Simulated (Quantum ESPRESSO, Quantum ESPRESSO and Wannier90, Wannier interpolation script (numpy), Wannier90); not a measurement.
# 2H PtSeTe monolayer: intrinsic spin Hall effect

Aim: the intrinsic spin Hall conductivity of 2H PtSeTe monolayer and its change with filling.

Program: Quantum ESPRESSO and Wannier90. Level of theory: PBE, plane waves, spinors with spin–orbit coupling; Wannier interpolation. Results are calculated unless marked as measured.

Most raw output is cut from this account.

## (1) The structure

The cell holds 3 atoms: 1 Pt, 1 Se and 1 Te. Its edges and angles: a = 3.376 Å, b = 3.376 Å, c = 16.430 Å, α = 90.0°, β = 90.0°, γ = 120.0°. own sheet built from covalent radii, 13 A of vacuum; start for a relaxation. Vacuum lies along c.

 

## (2) Coarse relaxation

The built sheet is only a guess, so atoms and in-plane cell are relaxed first, cheaply: no spin–orbit coupling and a coarse mesh. The height of the cell is held.

relax.in reads:

```
&control
  calculation = 'vc-relax', prefix = 'w', outdir = './tmp', pseudo_dir = './pseudo', forc_conv_thr = 2e-03, etot_conv_thr = 1e-5, nstep = 45
/
&system
  ibrav = 0, nat = 3, ntyp = 3
  ecutwfc = 77
  occupations = 'smearing', smearing = 'fd', degauss = 0.003675
/
&electrons
  conv_thr = 1e-09, mixing_beta = 0.4, electron_maxstep = 100
/
&ions
/
&cell
  cell_dofree = '2Dxy', press_conv_thr = 2.0
/
CELL_PARAMETERS angstrom
 3.3761000000 0.0000000000 0.0000000000
 -1.6880500000 2.9237880000 0.0000000000
 0.0000000000 0.0000000000 16.4300000000
ATOMIC_SPECIES
 Pt 1.0 Pt.upf
 Se 1.0 Se.upf
 Te 1.0 Te.upf
ATOMIC_POSITIONS crystal
 Pt 0.0000000000 0.0000000000 0.5054251300
 Se 0.3333333300 0.6666666700 0.6015584600
 Te 0.3333333300 0.6666666700 0.3930164100
K_POINTS automatic
 6 6 1 0 0 0
```

Run with:

```console
OMP_NUM_THREADS=1 mpirun -n 4 pw.x -nk 4 -in relax.in > relax.out
```

It took 2.9 min on 4 MPI ranks of Arm Neoverse V2, shared host; 12 min of CPU time.

Over 13 geometries the lattice constant goes from 3.376 to 3.578 Å and the thickness between the outer atoms from 3.43 to 3.27 Å; the total force ends at 0.003 eV/Å.

## (3) Relaxation

A finer mesh and a tighter force limit finish the relaxation; a new start also renews the basis for the changed cell.

relax.in reads:

```
&control
  calculation = 'vc-relax', prefix = 'w', outdir = './tmp', pseudo_dir = './pseudo', forc_conv_thr = 4e-04, etot_conv_thr = 1e-5, nstep = 45
/
&system
  ibrav = 0, nat = 3, ntyp = 3
  ecutwfc = 77
  occupations = 'smearing', smearing = 'fd', degauss = 0.003675
/
&electrons
  conv_thr = 1e-09, mixing_beta = 0.4, electron_maxstep = 100
/
&ions
/
&cell
  cell_dofree = '2Dxy', press_conv_thr = 0.5
/
CELL_PARAMETERS angstrom
 3.5777666038 0.0000000000 0.0000000000
 -1.7888833019 3.0984367677 0.0000000000
 0.0000000000 0.0000000000 16.4300000000
ATOMIC_SPECIES
 Pt 1.0 Pt.upf
 Se 1.0 Se.upf
 Te 1.0 Te.upf
ATOMIC_POSITIONS crystal
 Pt 0.0000000000 0.0000000000 0.5041913746
 Se 0.3333333333 0.6666666667 0.5974751149
 Te 0.3333333333 0.6666666667 0.3983335105
K_POINTS automatic
 7 7 1 0 0 0
```

Wall time 3.7 min (4 MPI ranks); 15 min of CPU time.

Over 14 geometries the lattice constant goes from 3.578 to 3.712 Å and the thickness between the outer atoms from 3.27 to 3.09 Å; the total force ends at 0.0013 eV/Å.

## (4) The state with spin–orbit coupling

Without spin–orbit coupling the spin Hall conductivity of a non-magnetic crystal vanishes, so the run uses two-component states. It also sets the energy scale for the windows of the Wannier step.

scf.in reads:

```
&control
  calculation = 'scf', prefix = 'w', outdir = './tmp', pseudo_dir = './pseudo'
/
&system
  ibrav = 0, nat = 3, ntyp = 3
  ecutwfc = 73
  occupations = 'smearing', smearing = 'fd', degauss = 0.003675
  nbnd = 59
  noncolin = .true., lspinorb = .true.
/
&electrons
  conv_thr = 1e-09, mixing_beta = 0.4, mixing_mode = 'plain', electron_maxstep = 100
/
CELL_PARAMETERS angstrom
 3.71166488 0.00000000 0.00000000
 -1.85583244 3.21439607 0.00000000
 0.00000000 0.00000000 16.43000000
ATOMIC_SPECIES
 Pt 1.0 Pt.upf
 Se 1.0 Se.upf
 Te 1.0 Te.upf
ATOMIC_POSITIONS crystal
 Pt 0.00000000 0.00000000 0.50275058
 Se 0.33333333 0.66666667 0.59252541
 Te 0.33333333 0.66666667 0.40472401
K_POINTS automatic
 7 7 1 0 0 0
```

Run with:

```console
OMP_NUM_THREADS=1 mpirun -n 4 pw.x -nk 4 -in scf.in > scf.out
```

Elapsed: 77 s, on 4 MPI ranks.

Read from the output:

```
Fermi energy : 1.919 eV
```

The run, held to time reversal, converged; its Fermi energy lies at 1.92 eV on this program's zero.

## (5) Reference path

A path that lies mostly off the mesh serves as the test of the interpolation.

bands.in reads:

```
&control
  calculation = 'bands', prefix = 'w', outdir = './tmp', pseudo_dir = './pseudo', verbosity = 'low'
/
&system
  ibrav = 0, nat = 3, ntyp = 3
  ecutwfc = 73
  occupations = 'smearing', smearing = 'fd', degauss = 0.003675
  nbnd = 59
  noncolin = .true., lspinorb = .true.
/
&electrons
  conv_thr = 1e-09, mixing_beta = 0.4, mixing_mode = 'plain', electron_maxstep = 100, diago_full_acc = .true.
/
CELL_PARAMETERS angstrom
 3.71166488 0.00000000 0.00000000
 -1.85583244 3.21439607 0.00000000
 0.00000000 0.00000000 16.43000000
ATOMIC_SPECIES
 Pt 1.0 Pt.upf
 Se 1.0 Se.upf
 Te 1.0 Te.upf
ATOMIC_POSITIONS crystal
 Pt 0.00000000 0.00000000 0.50275058
 Se 0.33333333 0.66666667 0.59252541
 Te 0.33333333 0.66666667 0.40472401
K_POINTS crystal_b
4
 0.00000000 0.00000000 0.00000000 10
 0.50000000 0.00000000 0.00000000 10
 0.33333333 0.33333333 0.00000000 10
 0.00000000 0.00000000 0.00000000 10
```

Run with:

```console
OMP_NUM_THREADS=1 mpirun -n 4 pw.x -nk 4 -in bands.in > bands.out
```

It took 3.8 min on 4 MPI ranks.

## (6) Non-self-consistent run

This interface needs every point of a uniform mesh, without symmetry, and many empty states for the outer window.

nscf.in reads:

```
&control
  calculation = 'nscf', prefix = 'w', outdir = './tmp', pseudo_dir = './pseudo', verbosity = 'low'
/
&system
  ibrav = 0, nat = 3, ntyp = 3
  ecutwfc = 73
  occupations = 'smearing', smearing = 'fd', degauss = 0.003675
  nbnd = 122
  noncolin = .true., lspinorb = .true.
  nosym = .true., noinv = .true.
/
&electrons
  conv_thr = 1e-09, mixing_beta = 0.4, mixing_mode = 'plain', electron_maxstep = 100, diago_full_acc = .true.
/
CELL_PARAMETERS angstrom
 3.71166488 0.00000000 0.00000000
 -1.85583244 3.21439607 0.00000000
 0.00000000 0.00000000 16.43000000
ATOMIC_SPECIES
 Pt 1.0 Pt.upf
 Se 1.0 Se.upf
 Te 1.0 Te.upf
ATOMIC_POSITIONS crystal
 Pt 0.00000000 0.00000000 0.50275058
 Se 0.33333333 0.66666667 0.59252541
 Te 0.33333333 0.66666667 0.40472401
K_POINTS crystal
16
 0.0000000000 0.0000000000 0.0000000000 0.06250000
 0.0000000000 0.2500000000 0.0000000000 0.06250000
 0.0000000000 0.5000000000 0.0000000000 0.06250000
 ... (the rest of the uniform mesh)
```

Run with:

```console
OMP_NUM_THREADS=1 mpirun -n 4 pw.x -nk 4 -in nscf.in > nscf.out
```

It took 5.4 min on 4 MPI ranks; 22 min of CPU time.

## (7) The interface to Wannier90

Overlaps between neighbouring points give spreads and the position operator; the spin matrices serve the spin current.

pw2wan.in reads:

```
&inputpp
  outdir = './tmp', prefix = 'w', seedname = 'w'
  write_mmn = .true., write_amn = .true., write_spn = .true., spn_formatted = .true.
/
```

Run with:

```console
OMP_NUM_THREADS=1 mpirun -n 4 pw2wannier90.x -in pw2wan.in > pw2wannier90.out
```

It took 35 s on 4 MPI ranks.

## (8) Wannier90

The subspace is chosen for smoothness across the zone with the frozen states kept; with no localisation steps the functions are the projections of the trial orbitals on that subspace.

w.win reads:

```
num_wann = 28
num_bands = 94
exclude_bands = 1-28
dis_win_max = 19.94
dis_froz_max = 4.17
dis_num_iter = 40
dis_conv_tol = 1e-7
dis_mix_ratio = 0.8
num_iter = 0
conv_tol = 1e-6
conv_window = 4
num_print_cycles = 50
guiding_centres = true
spinors = true
spn_formatted = true
write_u_matrices = true
begin projections
f=0.000000,0.000000,0.502751:s;d
f=0.333333,0.666667,0.592525:s;p
f=0.333333,0.666667,0.404724:s;p
end projections
begin unit_cell_cart
ang
 3.71166488 0.00000000 0.00000000
 -1.85583244 3.21439607 0.00000000
 0.00000000 0.00000000 16.43000000
end unit_cell_cart
begin atoms_frac
Pt 0.00000000 0.00000000 0.50275058
Se 0.33333333 0.66666667 0.59252541
Te 0.33333333 0.66666667 0.40472401
end atoms_frac
mp_grid = 4 4 1
begin kpoints
 0.0000000000 0.0000000000 0.0000000000
 0.0000000000 0.2500000000 0.0000000000
 0.0000000000 0.5000000000 0.0000000000
 ... (the rest of the uniform mesh)
end kpoints
```

Run with:

```console
OMP_NUM_THREADS=1 mpirun -n 4 wannier90.x w > wannier90.out
```

Wannier90's subspace iteration was stopped at its cap, which is common practice; the check of the interpolation is the first test of the model.

Numbers from this step:

| Quantity | Value |
| --- | --- |
| gauge-invariant spread | 33.10 Å² |
| diagonal spread | 0.04657 Å² |
| off-diagonal spread | 12.10 Å² |
| total spread | 45.25 Å² |

## (9) Check of the interpolation

Before any sum the model is held against the path.

w.win reads:

```
(the same file with)
geninterp = true
```

Run with:

```console
OMP_NUM_THREADS=1 postw90.x w > geninterp.out
```

Wannier model against the run's bands. Electronic bands along the path, in eV, zero at the Fermi level; # counts the bands kept:

| point | #15 | #16 | #17 | #18 | #19 | #20 | #21 | #22 |
| --- | --- | --- | --- | --- | --- | --- | --- | --- |
| Γ | 0.36 | 0.36 | 0.57 | 0.57 | 1.00 | 1.00 | 1.57 | 1.57 |
| halfway | -0.96 | -0.88 | -0.40 | -0.37 | -0.02 | 0.03 | 1.15 | 1.18 |
| M | -2.16 | -2.16 | -1.57 | -1.57 | 0.99 | 0.99 | 1.34 | 1.34 |
| halfway | -2.62 | -2.41 | -1.50 | -0.96 | 0.52 | 0.56 | 1.10 | 1.20 |
| K | -2.78 | -2.72 | -1.36 | -0.65 | -0.02 | 0.12 | 1.12 | 1.31 |
| halfway | -1.23 | -1.09 | -0.85 | -0.72 | -0.23 | -0.02 | 1.00 | 1.12 |
| Γ | 0.36 | 0.36 | 0.57 | 0.57 | 1.00 | 1.00 | 1.57 | 1.57 |

The same for DFT:

| point | #15 | #16 | #17 | #18 | #19 | #20 | #21 | #22 |
| --- | --- | --- | --- | --- | --- | --- | --- | --- |
| Γ | 0.36 | 0.36 | 0.57 | 0.57 | 1.00 | 1.00 | 1.57 | 1.57 |
| M | -2.16 | -2.16 | -1.57 | -1.57 | 0.99 | 0.99 | 1.34 | 1.34 |
| K | -2.78 | -2.74 | -1.35 | -0.65 | -0.01 | 0.13 | 1.13 | 1.32 |
| Γ | 0.36 | 0.36 | 0.57 | 0.57 | 1.00 | 1.00 | 1.57 | 1.57 |

Read from the output:

```
miss along the path near the Fermi energy, r.m.s.  : 0.0249 eV
miss along the path near the Fermi energy, largest : 0.1174 eV
```

## (10) Interpolation on dense meshes

The spin Berry curvature peaks sharply where spin–orbit coupling splits states near the Fermi energy, so the sum is repeated on finer meshes, and a temperature smooths the occupation step.

A script takes Wannier90's subspace and gauge as they are, with no iterations of its own, and reads the exact spin matrices. Pairs of states closer than 0.02 eV are damped in the spin and orbital sums (the key broadening serves the optics alone). Meshes are rounded to multiples of the Wannier mesh, and the results are averaged over the point group, which imposes its zeros and equalities. The cell holds 16.4 Å along the normal, vacuum included. Logs give S/cm of that cell; tables and results give the sheet's conductance, and components with a current or field along the normal have no meaning.

berry.in reads:

```
seed = w
model = wannier90
reduce_mesh = true
fermi_energy = 1.91920
temperature = 100
threads = 4
electrons = 22
meshes = 52 52 1  108 108 1  164 164 1
outer_window = -12.76 19.94
frozen_window = -12.76 4.17
broadening = 0.2
plane = -0.5 -0.5 -0.0  1 0 0  0 1 0
plane_points = 61
node_window = 0.2
node_mesh = 14
filled_bands = 22
```

Run with:

```console
python berry.py berry.in
```

The model follows the run's bands within 1.5 eV of the Fermi energy to 25 meV r.m.s. and 117 meV at worst, inside the 50 and 400 meV that were set as limits.

On the meshes from coarse to fine the spin Hall component z:xy at 100 K reads 0.771, 0.790 and 0.785 (hbar/e) e²/h. The last step changes it by under 1 %, so at the Fermi energy the sum has settled for this model.

Table of hybrid Wannier centre by k along the second vector; 7 of 22 lines; values in fraction of the first vector:

| k along the second vector | 1 | 2 | 3 | 4 | 5 | 6 | 7 |
| --- | --- | --- | --- | --- | --- | --- | --- |
| 0.000 | 0.015 | 0.015 | 0.046 | 0.046 | 0.106 | 0.106 | 0.243 |
| 0.050 | 0.003 | 0.016 | 0.041 | 0.045 | 0.096 | 0.1 | 0.214 |
| 0.100 | 0.001 | 0.016 | 0.028 | 0.054 | 0.093 | 0.117 | 0.182 |
| 0.150 | 0.006 | 0.025 | 0.075 | 0.102 | 0.126 | 0.152 | 0.187 |
| 0.200 | 0.001 | 0.016 | 0.022 | 0.077 | 0.095 | 0.149 | 0.162 |
| 0.250 | 0.001 | 0.003 | 0.014 | 0.082 | 0.087 | 0.17 | 0.179 |
| 0.300 | 0.001 | 0.004 | 0.008 | 0.084 | 0.085 | 0.193 | 0.203 |
| 0.350 | 0 | 0.001 | 0.006 | 0.007 | 0.083 | 0.085 | 0.211 |
| 0.400 | 0 | 0 | 0.006 | 0.007 | 0.083 | 0.084 | 0.223 |
| 0.450 | 0 | 0 | 0.007 | 0.008 | 0.083 | 0.084 | 0.23 |
| 0.500 | 0.007 | 0.007 | 0.084 | 0.084 | 0.233 | 0.233 | 0.249 |
| 0.550 | 0 | 0 | 0.007 | 0.008 | 0.083 | 0.084 | 0.23 |
| 0.600 | 0 | 0 | 0.006 | 0.007 | 0.083 | 0.084 | 0.223 |
| 0.650 | 0 | 0.001 | 0.006 | 0.007 | 0.083 | 0.085 | 0.211 |
| 0.700 | 0.001 | 0.004 | 0.008 | 0.084 | 0.085 | 0.193 | 0.203 |
| 0.750 | 0.001 | 0.003 | 0.014 | 0.082 | 0.087 | 0.17 | 0.179 |
| 0.800 | 0.001 | 0.016 | 0.022 | 0.077 | 0.095 | 0.149 | 0.162 |
| 0.850 | 0.006 | 0.025 | 0.075 | 0.102 | 0.126 | 0.152 | 0.187 |
| 0.900 | 0.001 | 0.016 | 0.028 | 0.054 | 0.093 | 0.117 | 0.182 |
| 0.950 | 0.003 | 0.016 | 0.041 | 0.045 | 0.096 | 0.1 | 0.214 |
| 1.000 | 0.015 | 0.015 | 0.046 | 0.046 | 0.106 | 0.106 | 0.243 |

The lowest 22 bands of the model come within 46 meV of the next, too close against the model's miss for its index to be trusted.

T = 100 K, mesh [164, 164, 1]. The spin Hall conductivity, z:xy by shift of the Fermi energy, zero at the neutral filling:

| shift of the Fermi energy (eV) | spin Hall conductivity, z:xy ((hbar/e) e²/h) |
| --- | --- |
| -1.50 | 0.599 |
| -1.40 | 0.348 |
| -1.30 | 0.296 |
| -1.20 | 0.255 |
| -1.10 | 0.233 |
| -1.00 | 0.21 |
| -0.90 | 0.149 |
| -0.80 | 0.076 |
| -0.65 | -0.033 |
| -0.55 | -0.226 |
| -0.45 | -0.061 |
| -0.35 | 0.128 |
| -0.25 | 0.386 |
| -0.15 | 0.526 |
| -0.05 | 0.72 |
| 0.00 | 0.785 |
| 0.05 | 0.824 |
| 0.15 | 0.573 |
| 0.25 | 0.35 |
| 0.35 | 0.084 |
| 0.45 | 0.741 |
| 0.55 | 0.723 |
| 0.65 | 0.961 |
| 0.80 | 1.41 |
| 0.90 | 1.89 |
| 1.00 | 2.89 |
| 1.10 | 2.38 |
| 1.20 | 1.06 |
| 1.30 | 0.335 |
| 1.40 | 0.051 |
| 1.50 | -0.029 |

Sign(Ω) log10(1 + |Ω|/Å²), Ω along z of the filled states over k along [1.0, 0.0, 0.0] and k along [0.0, 1.0, 0.0].

Ten even steps from '_' (-0.88) to '@' (0.88), each cell a mean:
```
==++****######%%%%####******++==----::::::......::::::----==
--==++++****##########****++++==----::::::::....::::::::----
----==++++++++++++++++++++++++==----::::::::::::::::::::::::
::----========--==::::==--========----::::::::::::::::::::::
::::--==++++====**..__..==++==++++==--::::....::::::::::....
..::--==****--++**++++==++##**====**++--::......::::::::....
..::--==**++====--**==##**++++==::++****==--::..::::::::::..
::::--==##@@%%--::##--__....::**==--%%@@##==--::::::::::::::
------==++**%%==--++@@==++==++++%%==--**%%++++==------::::::
------==++**----::####++++====++==##++--==::**++==----------
========++++==----##%%==++++==++++++####--==--++++==========
++++++++++====**++**::::======++====++..::****++====++++++++
**********++==--##++**==::++==++++====::::##****--==++******
######******++====..--**++..====++==++__==**++..--==++******
##############**++::__..**++--##%%%%@@**::##**..__::++**####
%%##########%%##**++----==##++====--::++--**++++==--++**##%%
%%%%########%%%%%%##**==--++++--::==++====--==**----++**##%%
%%%%##########%%%%####**++====++==++%%@@%%--++++====++**####
######################****++++++++**++####++**++++++++****##
########################****++========================++****
****########%%%%########****++====----::::::::::----====++**
++****######%%%%%%######****++==------::::....::::::----==++
```
Columns: k along [1.0, 0.0, 0.0] from -0.5 to 0.5; rows upwards: k along [0.0, 1.0, 0.0] from -0.5 to 0.5.

## (11) Spin Hall conductivity by postw90

postw90 gives one component by its own formula, as a check of size and sign.

w.win reads:

```
(the same file with)
berry = true
berry_task = shc
shc_method = qiao
berry_kmesh = 48 48 1
shc_alpha = 1
shc_beta = 2
shc_gamma = 3
kubo_adpt_smr = false
kubo_smr_fixed_en_width = 0.1
fermi_energy_min = 0.9192
fermi_energy_max = 2.9192
fermi_energy_step = 0.1
```

Run with:

```console
OMP_NUM_THREADS=1 mpirun -n 4 postw90.x w > shc.out
```

T = 0 K, mesh [48, 48, 1]. Spin Hall conductivity, z:xy against shift of the Fermi energy, zero at the Fermi energy typed for the model:

| shift of the Fermi energy (eV) | spin Hall conductivity, z:xy ((hbar/e) e²/h) |
| --- | --- |
| -1.000 | 0.343 |
| -0.900 | 0.308 |
| -0.800 | 0.23 |
| -0.700 | 0.212 |
| -0.600 | -0.103 |
| -0.500 | 0.002 |
| -0.400 | 0.076 |
| -0.300 | 0.211 |
| -0.200 | 0.24 |
| -0.100 | 0.312 |
| 0.000 | 0.445 |
| 0.100 | 0.495 |
| 0.200 | 0.715 |
| 0.300 | 0.977 |
| 0.400 | 0.999 |
| 0.500 | 0.931 |
| 0.600 | 1.11 |
| 0.700 | 1.36 |
| 0.800 | 1.64 |
| 0.900 | 2.07 |
| 1.000 | 2.55 |

The scan is centred on the Fermi energy typed for the model. At zero temperature and on this coarse mesh it is a rough check: at zero shift it gives 0.445 against 0.785 from the script's dense sum.

## (12) Size in conductance quanta

The log gives 185.1 (ħ/e) × S/cm for a cell 16.43 Å high. A sheet's conductance is that value times the height: 185.1 S/cm × 16.43×10⁻⁸ cm = 3.041×10⁻⁵ S. One quantum is e²/h = 3.874×10⁻⁵ S, so the sheet carries 0.785 (ħ/e) × e²/h, whatever the vacuum.

## (13) What came out

| Property | Result |
| --- | --- |
| spin Hall conductivity z:xy (spin:current,field) at 100 K | 0.785 (hbar/e) e²/h |
| Wannier functions | 28, miss along the path 25 meV r.m.s. near the Fermi energy |

The spin Hall conductivity z:xy is 0.785 (hbar/e) e²/h. The curvature on the map reaches about 29 Å². Only the intrinsic part is computed; wherever there are carriers, scattering adds side-jump and skew parts of either sign.

[Logs and program files are shortened in this print: banners, set-up blocks, solver, clock and traceback lines can be left out without a mark of their own.]

[Logs are printed without paths, hosts, clocks, repeated set-up lines and the standing remarks that a program may print on its own settings, such as how far it seeks lower states.]

[Hosts, paths, dates, database ids (printed as entryN), source tags and the programs' standing remarks are cut or masked in the printed files.]

[Where a cell is said to come from a database of computed structures, the database is the Materials Project.]

[Lattice constants of own cells that a recipe calls measured were typed without a cited source.]

[This study's Quantum ESPRESSO runs used version 7.5.]
